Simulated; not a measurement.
# The MXene Cr3C2 with S ends: bands and core levels

Aim: core-level components, unfolded bands and work function of the MXene Cr3C2 with S ends.

Program: an electronic-structure code. Level of theory: DFT, PBEsol, plane-wave PAW, default files, scalar-relativistic. Results are calculated unless marked as measured.

### 1. Starting point

The cell holds 7 atoms: 2 S, 3 Cr and 2 C. Its edges and angles: a = 2.850 Å, b = 2.850 Å, c = 22.800 Å, α = 90.0°, β = 90.0°, γ = 120.0°. It derives from Cr3C2. How the cell was made: MXene sheet; termination: S; lattice typed at the start. Regions: L1, 1 atom (1 S); L2, 1 atom (1 Cr); L3, 1 atom (1 C); in, 2 atoms (1 Cr and 1 C); rest, 2 atoms (1 Cr and 1 S). Vacuum lies along c.

### 2. Relaxing the atoms

Levels and vacuum steps follow bond lengths, so the atoms are relaxed first.

The input, input.yaml:

```yaml
crystal:
  lattice:
    - [2.85, 0.0, 0.0]
    - [-1.425, 2.4681724008, 0.0]
    - [0.0, 0.0, 22.8]
  atoms:
    - { symbol: S, position: [0.666666667, 0.333333333, 0.671052632] }
    - { symbol: Cr, position: [0.333333333, 0.666666667, 0.605263158], spin: 3.0 }
    - { symbol: C, position: [0.0, 0.0, 0.552631579] }
    - { symbol: Cr, position: [0.666666667, 0.333333333, 0.5], spin: 3.0 }
    - { symbol: C, position: [0.333333333, 0.666666667, 0.447368421] }
    - { symbol: Cr, position: [0.0, 0.0, 0.394736842], spin: 3.0 }
    - { symbol: S, position: [0.666666667, 0.333333333, 0.328947368] }
magnetization:
  spin_polarized: true
kpoints:
  mp_grid: { grid: [12, 12, 1] }
scf:
  occupations: { method: fermi_dirac, width: 0.05 }
  n_extra_bands: 8
hamiltonian:
  xc: pbesol
  pseudopotentials: { kind: paw }
output:
  forces: true
  write_potential: true
  volumetric_format: []
relax:
  f_tol: 0.03
  max_steps: 45
  cell: { fix: [c, alpha, beta] }
```

Run with:

```
$ dft run input.yaml --threads 4 --pin off --max-ram 12288MiB --backend cpu --events-out ev --progress --plain --runs-dir out
```

Numbers of over 12 decimals in the logs are rounded to 6 here.

Log:

```text
Warning: the band count 39 (scf.n_extra_bands) hosts the net moment |M| = 9.0000 μB (N_el = 62) but caps the reachable moment at 2·n_bands − N_el = 16.0000 μB, below the 43 bands that the automatic rule leaves for it — a moment growing past the seed, or the majority channel's smearing tail, pins there with fewer empty majority states than that count leaves; raise or omit scf.n_extra_bands unless the cap is intended
scf.n_extra_bands = 8 over 31 filled bands (N_el = 62.0): the run solves 39 bands
Engine: dft, aarch64-unknown-linux-gnu
Pseudopotentials: kind: paw
Pseudopotential: S, paw, valence charge 6, recommended cutoff 420 eV (normal), S.paw
Pseudopotential: Cr, paw, valence charge 14, recommended cutoff 420 eV (normal), Cr.paw
Pseudopotential: C, paw, valence charge 4, recommended cutoff 420 eV (normal), C.paw
Functional definition: PBEsol
  exchange = pbesol_x
  correlation = pbesol_c
Crystal: 7 atoms, lattice volume = 160.382 Å³
Basis set: ecut = 420 eV, 3161 PW (Γ), exchange–correlation on 40×40×320 points (8 copies of the dense FFT grid, shifted against one another)
Bands: 39, of which v1, the nominal top of the filled ones, is band 31 counted from 1 (30 counted from 0)
Symmetry: 12 space group operations
Space group: P-3m1 (ITA 164), of the structure as read, at distance tolerance 5.4e-5 Å
Magnetic group: BNS 164.85 (UNI 1315), of the structure as read, at distance tolerance 5.4e-5 Å
k-points: 19 of 144
Non-local potential: S, projectors of the file, l = 0: 2, l = 1: 2, l = 2: 2
Non-local potential: Cr, projectors of the file, l = 0: 3, l = 1: 2, l = 2: 3, l = 3: 1
Non-local potential: C, projectors of the file, l = 0: 2, l = 1: 2, l = 2: 1
PAW form: soft (Blöchl's): semilocal exchange-correlation on the pseudo side does not see the compensation charge
PAW frozen core: S, regenerated for the run's functional, and the local potential with it (the file was generated under x = pbe(κ = 0.804, μ = 0.219515), c = pbe(β = 0.066725))
PAW frozen core: Cr, regenerated for the run's functional, and the local potential with it (the file was generated under x = pbe(κ = 0.804, μ = 0.219515), c = pbe(β = 0.066725))
PAW frozen core: C, regenerated for the run's functional, and the local potential with it (the file was generated under x = pbe(κ = 0.804, μ = 0.219515), c = pbe(β = 0.066725))
PAW one-centre angular grid: S, 110 points (default); XC on 64 Gauss nodes
PAW one-centre angular grid: Cr, 590 points (default); XC on 64 Gauss nodes
PAW one-centre angular grid: C, 110 points (default); XC on 64 Gauss nodes
Initial density: superposition of atomic densities (neutral atoms: chi_scale 0, normalization atom)
Starting moments: Σ|m| = 9 μB on 3 of 7 sites
Initial wavefunctions: pseudopotential atomic-orbital guess
Functional: x = pbesol(κ = 0.804, μ = 0.123457), c = pbesol(β = 0.046)
SCF iter   1: F=—  HF=-12322.687052 eV  |F-HF|=—  |Δ(HF+E_count)|=         —  Δρ=1.21e-1 (↑1.21e-1 ↓6.31e-2)  dr2=5.71e1  dr2_m=3.01e0  M=4.650 μB ∫|m|=5.590 μB  β_m=0.30  ethr=3.10e-3  ⟨swp⟩=9.8  Hψ=8699  notcnv=0
Mixer restart at iter 1: flushing history
preconditioner: auto → LDOS  [metal: Δε(μ)=0.043 eV  Ē_g=8.717 eV  σ=0.050 eV  W_gap=0.21  n_scr=16 (ndim 8)  ℏωp=18.1 eV  f_vac=0.512  D(μ)=2.88/eV (n_scr^D=12)]
spin=Collinear: LDOS preconditioning applied to the charge; magnetization (m = ρ↑ − ρ↓) channel mixes plain (no charge-response kernel on spin).
SCF iter   2: F=—  HF=-12313.947956 eV  |F-HF|=—  |Δ(HF+E_count)|=    8.74e0  Δρ=6.01e-2 (↑6.01e-2 ↓3.74e-2)  dr2=1.66e1  dr2_m=1.03e0  M=4.527 μB ∫|m|=5.810 μB  β_m=0.45  ethr=3.10e-3  ⟨swp⟩=3.7  Hψ=3696  notcnv=0  defer=32
SCF iter   3: F=—  HF=-12311.489599 eV  |F-HF|=—  |Δ(HF+E_count)|=    2.46e0  Δρ=1.26e-2 (↑1.14e-2 ↓1.26e-2)  dr2=1.76e-1  dr2_m=1.53e-1  M=4.222 μB ∫|m|=5.539 μB  β_m=0.54  ethr=3.10e-3  ⟨swp⟩=3.8  Hψ=4028  notcnv=0  defer=33
SCF iter   4: F=—  HF=-12312.513085 eV  |F-HF|=—  |Δ(HF+E_count)|=         —  Δρ=3.98e-2 (↑3.98e-2 ↓3.25e-2)  dr2=1.16e-1  dr2_m=1.91e0  M=2.261 μB ∫|m|=3.165 μB  β_m=1.00  ethr=2.85e-4  ⟨swp⟩=3.3  Hψ=3241  notcnv=0  defer=27  κ⁻¹=3.8e-3(r=2)
SCF iter   5: F=—  HF=-12312.135951 eV  |F-HF|=—  |Δ(HF+E_count)|=   3.77e-1  Δρ=1.57e-2 (↑1.57e-2 ↓3.29e-3)  dr2=4.13e-1  dr2_m=9.95e-2  M=2.119 μB ∫|m|=2.723 μB  β_m=0.54  ethr=8.06e-5  ⟨swp⟩=3.5  Hψ=3798  notcnv=0  defer=27
SCF iter   6: F=—  HF=-12312.098332 eV  |F-HF|=—  |Δ(HF+E_count)|=   3.76e-2  Δρ=4.96e-3 (↑3.65e-3 ↓4.96e-3)  dr2=1.13e-2  dr2_m=2.52e-2  M=2.178 μB ∫|m|=2.747 μB  β_m=0.77  ethr=8.06e-5  ⟨swp⟩=3.2  Hψ=3911  notcnv=0  defer=26
SCF iter   7: F=—  HF=-12312.098773 eV  |F-HF|=—  |Δ(HF+E_count)|=   4.41e-4  Δρ=4.00e-3 (↑4.00e-3 ↓1.57e-3)  dr2=9.26e-3  dr2_m=1.08e-2  M=2.088 μB ∫|m|=2.572 μB  β_m=0.89  ethr=1.82e-5  ⟨swp⟩=3.6  Hψ=3558  notcnv=0  defer=11
SCF iter   8: F=—  HF=-12312.096259 eV  |F-HF|=—  |Δ(HF+E_count)|=   2.51e-3  Δρ=7.75e-4 (↑7.34e-4 ↓7.75e-4)  dr2=2.03e-3  dr2_m=2.59e-4  M=2.041 μB ∫|m|=2.473 μB  β_m=0.80  ethr=1.49e-5  ⟨swp⟩=2.5  Hψ=3115  notcnv=0  defer=11
SCF iter   9: F=—  HF=-12312.095545 eV  |F-HF|=—  |Δ(HF+E_count)|=   7.14e-4  Δρ=2.22e-4 (↑2.19e-4 ↓2.22e-4)  dr2=1.44e-4  dr2_m=5.60e-5  M=2.027 μB ∫|m|=2.452 μB  β_m=0.83  ethr=3.28e-6  ⟨swp⟩=3.3  Hψ=3217  notcnv=0  defer=11
SCF iter  10: F=—  HF=-12312.095533 eV  |F-HF|=—  |Δ(HF+E_count)|=   1.18e-5  Δρ=1.81e-4 (↑1.81e-4 ↓9.63e-5)  dr2=4.31e-5  dr2_m=2.12e-5  M=2.016 μB ∫|m|=2.437 μB  β_m=0.90  ethr=2.33e-7  ⟨swp⟩=2.6  Hψ=2773  notcnv=0  defer=11
SCF iter  11: F=—  HF=-12312.095530 eV  |F-HF|=—  |Δ(HF+E_count)|=   3.07e-6  Δρ=3.56e-5 (↑2.41e-5 ↓3.56e-5)  dr2=3.90e-6  dr2_m=3.05e-7  M=2.016 μB ∫|m|=2.437 μB  β_m=0.87  ethr=6.95e-8  ⟨swp⟩=2.7  Hψ=2847  notcnv=0  defer=11
SCF iter  12: F=—  HF=-12312.095529 eV  |F-HF|=—  |Δ(HF+E_count)|=   9.91e-7  Δρ=2.49e-5 (↑2.49e-5 ↓1.72e-5)  dr2=1.77e-6  dr2_m=4.55e-7  M=2.015 μB ∫|m|=2.435 μB  β_m=0.80  ethr=6.29e-9  ⟨swp⟩=3.1  Hψ=3098  notcnv=0  defer=11
SCF iter  13: F=—  HF=-12312.095529 eV  |F-HF|=—  |Δ(HF+E_count)|=   2.52e-7  Δρ=1.20e-5 (↑1.20e-5 ↓3.41e-6)  dr2=1.49e-7  dr2_m=7.54e-8  M=2.015 μB ∫|m|=2.435 μB  β_m=0.85  ethr=2.86e-9  ⟨swp⟩=2.1  Hψ=2138  notcnv=0  defer=11
SCF iter  14: F=—  HF=-12312.095529 eV  |F-HF|=—  |Δ(HF+E_count)|=   7.02e-9  Δρ=1.51e-6 (↑1.38e-6 ↓1.51e-6)  dr2=1.38e-8  dr2_m=9.67e-10  M=2.015 μB ∫|m|=2.435 μB  β_m=0.75  ethr=2.40e-10  ⟨swp⟩=2.8  Hψ=2873  notcnv=0  defer=11
[...]
Initial wavefunctions: pseudopotential atomic-orbital guess (no wavefunctions were taken with the density)
iter 1 solved again at ethr=8.16e-8 eV; its pass at ethr=3.10e-3 eV (dr2=5.06e-5 eV) is discarded
SCF iter   1: F=—  HF=-12312.277482 eV  |F-HF|=—  |Δ(HF+E_count)|=         —  Δρ=1.65e-4 (↑1.65e-4 ↓1.44e-4)  dr2=9.30e-6  dr2_m=7.23e-7  M=1.662 μB ∫|m|=2.027 μB  β_m=0.65  ethr=8.16e-8  ⟨swp⟩=5.2  Hψ=13612  notcnv=0
preconditioner: auto → LDOS  [metal: Δε(μ)=0.011 eV  Ē_g=6.876 eV  σ=0.050 eV  W_gap=0.05  n_scr=14 (ndim 8)  ℏωp=17.7 eV  f_vac=0.529  D(μ)=6.85/eV (n_scr^D=60)]
spin=Collinear: LDOS preconditioning applied to the charge; magnetization (m = ρ↑ − ρ↓) channel mixes plain (no charge-response kernel on spin).
SCF iter   2: F=—  HF=-12312.279808 eV  |F-HF|=—  |Δ(HF+E_count)|=   2.33e-3  Δρ=5.75e-5 (↑5.75e-5 ↓5.07e-5)  dr2=1.14e-6  dr2_m=3.45e-8  M=1.662 μB ∫|m|=2.027 μB  β_m=0.59  ethr=1.50e-8  ⟨swp⟩=3.3  Hψ=2752  notcnv=0
SCF iter   3: F=—  HF=-12312.280405 eV  |F-HF|=—  |Δ(HF+E_count)|=   5.97e-4  Δρ=1.26e-5 (↑1.26e-5 ↓1.06e-5)  dr2=1.34e-7  dr2_m=1.38e-8  M=1.662 μB ∫|m|=2.027 μB  β_m=0.62  ethr=1.84e-9  ⟨swp⟩=2.9  Hψ=2560  notcnv=0
SCF iter   4: F=—  HF=-12312.280448 eV  |F-HF|=—  |Δ(HF+E_count)|=   4.29e-5  Δρ=4.56e-6 (↑4.56e-6 ↓4.17e-6)  dr2=1.10e-8  dr2_m=2.75e-9  M=1.662 μB ∫|m|=2.027 μB  β_m=0.73  ethr=2.16e-10  ⟨swp⟩=3.4  Hψ=2893  notcnv=0
SCF iter   5: F=—  HF=-12312.280456 eV  |F-HF|=—  |Δ(HF+E_count)|=   7.84e-6  Δρ=2.11e-6 (↑2.11e-6 ↓1.86e-6)  dr2=6.08e-9  dr2_m=1.09e-9  M=1.662 μB ∫|m|=2.027 μB  β_m=0.70  ethr=1.77e-11  ⟨swp⟩=3.6  Hψ=3258  notcnv=0
SCF iter   6: F=—  HF=-12312.280492 eV  |F-HF|=—  |Δ(HF+E_count)|=   3.68e-5  Δρ=7.16e-7 (↑6.56e-7 ↓7.16e-7)  dr2=1.77e-9  dr2_m=4.43e-10  M=1.662 μB ∫|m|=2.027 μB  β_m=0.85  ethr=9.81e-12  ⟨swp⟩=4.2  Hψ=3466  notcnv=0
SCF iter   7: F=—  HF=-12312.280493 eV  |F-HF|=—  |Δ(HF+E_count)|=   3.56e-7  Δρ=4.02e-7 (↑4.02e-7 ↓2.65e-7)  dr2=3.11e-10  dr2_m=1.50e-10  M=1.662 μB ∫|m|=2.027 μB  β_m=0.84  ethr=2.86e-12  ⟨swp⟩=3.1  Hψ=2597  notcnv=0
SCF iter   8: F=—  HF=-12312.280493 eV  |F-HF|=—  |Δ(HF+E_count)|=   1.63e-8  Δρ=2.20e-7 (↑2.10e-7 ↓2.20e-7)  dr2=8.97e-10  dr2_m=1.10e-11  M=1.662 μB ∫|m|=2.027 μB  β_m=0.74  ethr=1.00e-12  ⟨swp⟩=2.2  Hψ=2247  notcnv=0
SCF iter   9: F=—  HF=-12312.280493 eV  |F-HF|=—  |Δ(HF+E_count)|=   5.77e-9  Δρ=8.08e-8 (↑7.91e-8 ↓8.08e-8)  dr2=1.66e-10  dr2_m=2.82e-12  M=1.662 μB ∫|m|=2.027 μB  β_m=0.69  ethr=1.00e-12  ⟨swp⟩=2.0  Hψ=2014  notcnv=0
SCF iter  10: F=-12312.280493 eV  HF=-12312.280493 eV  |F-HF|=5.38e-10  |Δ(HF+E_count)|=  3.86e-10  Δρ=5.31e-8 (↑5.31e-8 ↓2.99e-8)  dr2=3.36e-11  dr2_m=8.73e-13  M=1.662 μB ∫|m|=2.027 μB  ethr=1.00e-12  ⟨swp⟩=7.3  Hψ=8273  notcnv=0
SCF 6 converged in 10 iterations: F = -12312.280493 eV  dr2 = 3.36e-11
relax step   6: F+E_penalty+E_count = -12312.28049270 eV  Δ(F+E_penalty+E_count) = -5.573e-3 eV  max|allowed force component| = 3.235e-3 eV/Å  Δτ_max = 0.0000 Å  P = +0.022 GPa  Ω = 167.691 Å³  fix = [c, alpha, beta]  reactions: c -0.032 GPa  stress off target by 4.95e-2 GPa on what of the cell is left free  SCF on the basis re-selected at this cell (its energy is not comparable with the rows above)  (10 SCF iters)
basis re-selected at this cell: Δ(F+E_penalty+E_count) = -5.573e-3 eV, ΔP = +0.052 GPa vs the last step (what re-selecting the basis moved, of the pressure what is left beyond the Pulay correction that the steps carried, after the strain that the cell walked since its last selection, with what the two solves' SCF thresholds leave and, on support functions, any second-order correction that the steps lacked; it is no m [...]
WARN: The output density's exchange-correlation potential varies sharply where the density is thin. Do not read a vacuum level from v_tot or v_xc, or from such a field of the output density. On a cell that repeats whose density bears no net charge and no dipole along the vacuum's axis use v_es (v_loc + v_h of the components); under efield.dipole_correction with no amplitude use v_es + v_field, which holds any externa [...]
an SCF from ferrimagnetic starting moments (0.00, -3.00, 0.00, 3.00, 0.00, 3.00, 0.00 Bohr magnetons, atom by atom) was not made, so that it is not known whether that order lies lower: the deck asks for what bars it, or types moments that do (magnetization.spin_polarized, in the input reference, names some of the keys), or the run goes by scf.lower_state_search: light, the default, which as a rule tries one only behi [...]
SCF converged after 10 iterations
Magnetization: 1.6622 μB (31.8311 up, 30.1689 down)
Absolute magnetization: 2.0266 μB (∫|ρ↑−ρ↓|, with the PAW one-centre terms)
Spin contamination: 0.0496 ħ² per cell (⟨S²⟩ above its minimum at these occupations)
Per-site moments (μB) at R_I (Å): [(-0.023041, 0.942480), (0.345971, 0.828030), (-0.055246, 0.828030), (0.902607, 0.839362), (-0.055246, 0.828030), (0.345971, 0.828030), (-0.023041, 0.942480)]
Free energy (F): -12312.280493 eV
Harris-Foulkes:  -12312.280493 eV  (|F-HF|=5.38e-10)
Internal energy: -12312.225294 eV  (E = F + TS)
E sigma→0 (E₀):  -12312.252894 eV
Entropy (-TS):   -0.055198 eV (-7.885 meV/atom)
Fermi energy:    3.965365 eV
--- Per-component energies (eV) ---
  E_band       = -1179.556214
  E_kinetic    = 1427.505125
  E_local      = -79868.474478  (includes V_loc(G=0)·N_el)
  E_nonlocal   = 351.028760
  E_hartree    = 39239.981597
  E_xc         = -708.404369
  E_vxc        = -832.737204  (∫ρ·V_xc dr)
  E_paw        = -4858.594864  (= ΣΔE_a)
  E_vpaw       = -736.840837  (= ΣTr[D̂ρ^β])
  E_aug_tail   = 0.000950  (compensation charges beyond the density's cutoff)
  E_ewald      = 32104.085886
  E_core_change = 0.646098  (= ΣΔE_core)
  E_smearing   = -0.055198  (= −TS)
  E_closure    = -0.000000  (closes the sum)
  Σ components = -12312.280493   (vs F -12312.280493, Δ=0.00e0)
--- Forces (eV/Å), atoms counted from 1 ---
  atom   1  S      0.00000000    -0.00000000    -0.00323524
  atom   2  Cr     0.00000000    -0.00000000    -0.00213054
  atom   3  C     -0.00000000     0.00000000     0.00021025
  atom   4  Cr     0.00000000     0.00000000     0.00000000
  atom   5  C      0.00000000    -0.00000000    -0.00021025
  atom   6  Cr    -0.00000000     0.00000000     0.00213054
  atom   7  S     -0.00000000     0.00000000     0.00323524
  max |Σ_I F_I| component: 8.10e-18 eV/Å
--- Stress (GPa, compression-positive) ---
        0.049453       0.000000       0.000000
        0.000000       0.049453       0.000000
        0.000000       0.000000      -0.031711
  P = ⅓ Tr σ = 0.0224 GPa (0.224 kbar)
--- Band table (eV; the first three rows and the last of 38) ---
  k-point 0 ↑: bands = [... 27 lower, 2.3956, 2.3970, 3.0424, 3.0424, 3.7957, 3.7957, 5.1123, 5.1123, ... 4 higher]
  k-point 1 ↑: bands = [... 27 lower, 2.2076, 2.3956, 3.0439, 3.0502, 3.7901, 3.8029, 4.8218, 5.2063, ... 4 higher]
  k-point 2 ↑: bands = [... 27 lower, 2.1498, 2.1652, 2.9734, 2.9907, 3.8401, 3.8581, 4.5070, 4.9501, ... 4 higher]
  k-point 18 ↓: bands = [... 27 lower, 0.3946, 4.1285, 4.1285, 4.4070, 4.5408, 4.5408, 4.8336, 4.9983, ... 4 higher]
--- Relaxed structure (5 steps of the walk, 5 accepted, 1 SCFs on fresh bases) ---
  F+E_penalty+E_count = -12312.28049270 eV   max|allowed force component| = 3.235e-3 eV/Å   (the final SCF, on the basis selected at the relaxed cell)
  cell:  # Å, volume = 167.6910 Å³
    - [2.914219, 0.0, 0]
    - [-1.457109, 2.523787, 0]
    - [0, 0, 22.8]
  atoms:
    - { symbol: S, position: [0.666667, 0.333333, 0.666006] }
    - { symbol: Cr, position: [0.333333, 0.666667, 0.598208] }
    - { symbol: C, position: [1.1667018467322678e-17, -2.991135299720482e-17, 0.550192] }
    - { symbol: Cr, position: [0.666667, 0.333333, 0.5] }
    - { symbol: C, position: [0.333333, 0.666667, 0.449808] }
    - { symbol: Cr, position: [1.3289927159279372e-17, -2.6665535613291434e-17, 0.401792] }
    - { symbol: S, position: [0.666667, 0.333333, 0.333994] }
```

Wall time 46 s (4 threads of Arm Neoverse V1, shared host); peak memory 0.68 GiB; 2.9 min of CPU time.

The steps of the relaxation:

```
step  energy less that of the first step (eV)  largest force component (eV/Å)  pressure (GPa)  volume (Å³)
   1                                   0.0000                          1.3325            1.78       160.38
   2                                  -0.1363                          0.8192            0.37       165.59
   3                                  -0.1759                          0.2175           -0.03       167.44
   4                                  -0.1793                          0.0357            0.00       167.74
   5                                  -0.1794                          0.0029           -0.03       167.69
  6*                                  -0.1850                          0.0032            0.02       167.69
```

Relaxation steps marked * repeat the geometry before them on a plane-wave basis chosen anew for their cell, so energy and pressure can jump there.

Forces are held to the 12 operations that the run works with; a distortion that breaks them can't arise in this run.

| cell as run | before | after | change |
| --- | --- | --- | --- |
| a (Å) | 2.850 | 2.914 | +2.3 % |
| b (Å) | 2.850 | 2.914 | +2.3 % |

The atoms that moved most (Å, along periodic axes as changes of fractional coordinates times the final cell, across vacuum about the mean position):

```
atom     dx     dy      dz  length
 Cr2  0.000  0.000  -0.161   0.161
 Cr6  0.000  0.000   0.161   0.161
  S7  0.000  0.000   0.115   0.115
  S1  0.000  0.000  -0.115   0.115
  C3  0.000  0.000  -0.056   0.056
  C5  0.000  0.000   0.056   0.056
```

Numbers from this step:

```yaml
free_energy: -12312.2805 eV
energy_at_zero_smearing: -12312.2529 eV
smearing_term_ts: 0.05520 eV
fermi_energy: 3.965 eV
magnetization: 1.662 μB
absolute_magnetization: 2.027 μB
site_moments: -0.02304, 0.3460, -0.05525, 0.9026, -0.05525, 0.3460, -0.02304 μB
symmetry_operations: 12
pressure: 0.02240 GPa
work_function_upper_face: 5.084 eV
work_function_lower_face: 5.084 eV
```

The relaxation ends with a largest force component of 0.0032 eV/Å.

(Continued in part 2 of 4.)

[Logs are printed without paths, hosts, clocks, repeated set-up lines and the standing remarks that a program may print on its own settings, such as how far it seeks lower states.]

[Hosts, paths, dates, database ids (printed as entryN), source tags and the programs' standing remarks are cut or masked in the printed files.]

[Maps of the electrostatic potential energy from the program leave out the sawtooth potential of an applied field or a dipole correction, so their vacuum need not be flat; work functions include it.]
